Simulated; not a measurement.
# Bands by layer and vacuum level of the (110) face of bcc Ta (4-atom slab), part 3 of 3

Wanted: the bands by layer, the work function or ionisation potential, and valence spectra of the (110) face of bcc Ta (4-atom slab). Spin–orbit coupling is left out of the bands unless a step names it.

DFT, PBEsol, plane-wave PAW, scalar-relativistic; PAW set soft_1.

So far, work function, upper face (eV): step 2 (relaxation) 4.85.

## 3. Bands by layer (continued)

Shapes are the site's partial DOS without matrix elements, which overweights lines from ligand s bands. Intensity, Ta L-beta5 against emission energy less the core level's binding energy, zero at the Fermi level; read off at these points:

```
emission energy less the core level's binding energy (eV)  intensity, Ta L-beta5 (% of the unpolarised maximum)
                                                    -9.38                                                  12.3
                                                    -9.07                                                  13.3
                                                    -8.78                                                  14.4
                                                    -8.47                                                  15.6
                                                    -8.18                                                  17.0
                                                    -7.88                                                  18.6
                                                    -7.58                                                  20.4
                                                    -7.38                                                  21.7
                                                    -7.08                                                  23.9
                                                    -6.78                                                  26.4
                                                    -6.47                                                  29.2
                                                    -6.17                                                  32.4
                                                    -5.88                                                  36.0
                                                    -5.58                                                  40.0
                                                    -5.28                                                  44.5
                                                    -4.97                                                  49.4
                                                    -4.67                                                  54.6
                                                    -4.38                                                  60.1
                                                    -4.08                                                  65.8
                                                    -3.88                                                  69.6
                                                    -3.58                                                  75.2
                                                    -3.27                                                  80.6
                                                    -2.98                                                  85.6
                                                    -2.67                                                  90.2
                                                    -2.38                                                  94.1
                                                    -2.08                                                  97.1
                                                    -1.77                                                  99.2
                                                    -1.48                                                 100.0
                                                    -1.18                                                  99.3
                                                    -0.88                                                  97.1
                                                    -0.57                                                  93.4
                                                    -0.38                                                  90.1
                                                    -0.07                                                  84.3
                                                     0.03                                                  82.1
                                                     0.23                                                  77.6
                                                     0.53                                                  70.7
                                                     0.82                                                  63.7
                                                     1.12                                                  57.1
                                                     1.43                                                  50.9
```

Recipe: projected DOS times atomic cross section and asymmetry factor (unpolarised light, 45° from the beam), occupied states only, Fermi edge at 300 K, a Lorentzian width of 0.2 eV growing by 0.05 eV per eV of binding energy, and a resolution of 0.45 eV. Each atom is damped by exp[−depth/(λ cos θ)], θ = 60° from the normal, λ from the universal curve. The files freeze Ta 4f, so the spectra stop above those lines. Curves are cut 10 eV under the photon energy, above any shell that the free atom's threshold puts out of reach, or at the lower edge of the window: 9.4 eV at 21.2 eV, 9.4 eV at 100 eV, 9.4 eV at 400 eV, 9.4 eV at 1486.7 eV and 9.4 eV at 8047.8 eV. A star in tables and legends marks shells that hold the states left over by the projection (1.6 % of the filled ones), a stand-in for orbitals that the files don't project on. Matrix elements of the solid and inelastic losses aren't modelled, nor non-dipole terms, which matter above 3 keV.

How the area divides among the shells (%):

```
shell  21.2 eV  100 eV  400 eV  1486.7 eV  8047.8 eV
Ta 6s      0.1     3.3     4.6        3.5       12.0
Ta 5d     99.8    96.5    95.1       96.2       87.4
```

Cross sections used, in Mb an electron:

```
shell  21.2 eV  100 eV  400 eV  1486.7 eV  8047.8 eV
Ta 6s    0.025  0.0085  0.0016     2.3e-4     1.1e-5
Ta 5d      5.2   0.059  0.0060     0.0012     1.6e-5
```

Regions along c: top from 12.2 to 17.9 Å, middle from 8.9 to 12.1 Å.

States with weight above 0.08 nearest the zero at (½,0) of the zone, within the window kept, -7.6 to 2.1 eV (levels that the program groups as degenerate share a row):

```
E (eV)  weight, total  weight, top  weight, middle
 -4.19           2.00         0.46            1.02
 -3.39           2.00         0.81            0.35
 -1.49           2.00         0.42            1.10
 -1.27           2.00         0.74            0.50
 -0.09           2.00         0.59            0.77
  1.31           2.00         0.81            0.36
```

States with weight above 0.08 nearest the zero at Γ of the zone, within the window kept, -7.6 to 2.1 eV (levels that the program groups as degenerate share a row):

```
E (eV)  weight, total  weight, top  weight, middle
 -1.64           1.00         0.23            0.52
 -1.23           1.00         0.38            0.22
 -0.59           1.00         0.40            0.18
 -0.19           1.00         0.31            0.36
 -0.18           1.00         0.48            0.04
  0.54           1.00         0.17            0.63
  0.56           1.00         0.21            0.55
  0.82           1.00         0.26            0.45
  0.84           1.00         0.37            0.26
  1.61           1.00         0.34            0.30
```

States with weight above 0.08 nearest the zero at (0,½) of the zone, within the window kept, -7.6 to 2.1 eV (levels that the program groups as degenerate share a row):

```
E (eV)  weight, total  weight, top  weight, middle
 -4.13           1.00         0.23            0.52
 -3.77           1.00         0.24            0.49
 -3.64           1.00         0.26            0.46
 -3.25           1.00         0.34            0.29
 -3.21           1.00         0.36            0.27
 -2.64           1.00         0.41            0.15
 -1.39           1.00         0.26            0.45
 -0.69           1.00         0.27            0.45
 -0.08           1.00         0.41            0.15
  1.66           1.00         0.43            0.13
```

States with weight above 0.08 nearest the zero at (½,½) of the zone, within the window kept, -7.6 to 2.1 eV (levels that the program groups as degenerate share a row):

```
E (eV)  weight, total  weight, top  weight, middle
 -4.19           2.00         0.46            1.02
 -3.39           2.00         0.81            0.35
 -1.49           2.00         0.42            1.10
 -1.27           2.00         0.74            0.50
 -0.09           2.00         0.59            0.77
  1.31           2.00         0.81            0.36
```

The largest force component on a free atom is 0.010 eV/Å, so the atoms are at rest for these settings too. At the Fermi level the DOS is 5.22 states/eV a cell, and on the broadened curves Ta 5d holds 85 % of the total there.

## 4. Summary of results

```yaml
work_function: 4.87 eV
ta_5d_centre_of_the_filled_part_above_minus_10_ev_from_the_plotted_curve_layer_1: -1.60 eV
ta_5d_centre_of_the_filled_part_above_minus_10_ev_from_the_plotted_curve_layer_3: -1.93 eV
```

In words: The Fermi level of the (110) face of bcc Ta (4-atom slab) lies 4.87 eV below the vacuum. At 21.2 eV the valence spectrum has its highest listed peaks within 8.95 eV at 1.2 eV (Ta 5d) and 3.0 eV (Ta 5d). At 1486.7 eV the valence spectrum has its highest listed peaks within 8.95 eV at 1.2 eV (Ta 5d) and 3.0 eV (Ta 5d). The shell named is the one with most of the intensity, cross sections included, not always the one with most states there. In the main run, from 1486.7 eV towards hard X-rays the Ta 6s share grows by 8 points, as its cross section falls more slowly with photon energy than those of the shells it gains on. Small or evenly spaced maxima in the DOS and spectra can be ripples of the k-mesh or the slab's few quantum-well levels. Spin–orbit coupling is left out, which matters for the heavy atoms here. The slab's own atoms span 6.7 Å, so bulk bands appear as a few quantum-well levels, and states of the two faces can mix.

Run times and hardware (PBEsol, Ta, 4 atoms, cutoff 420 eV), all on 4 threads of Arm Neoverse V2, shared host:

| run | k-mesh | wall time |
| --- | --- | --- |
| relaxation of atoms | 12×12×1 | 8.9 s |
| SCF, states at listed k-points and DOS | 16×16×1 | 7.3 s |

[Logs are printed without paths, hosts, clocks, repeated set-up lines and the standing remarks that a program may print on its own settings, such as how far it seeks lower states.]

[Hosts, paths, dates, database ids (printed as entryN), source tags and the programs' standing remarks are cut or masked in the printed files.]

[Maps of the electrostatic potential energy from the program leave out the sawtooth potential of an applied field or a dipole correction, so their vacuum need not be flat; work functions include it.]
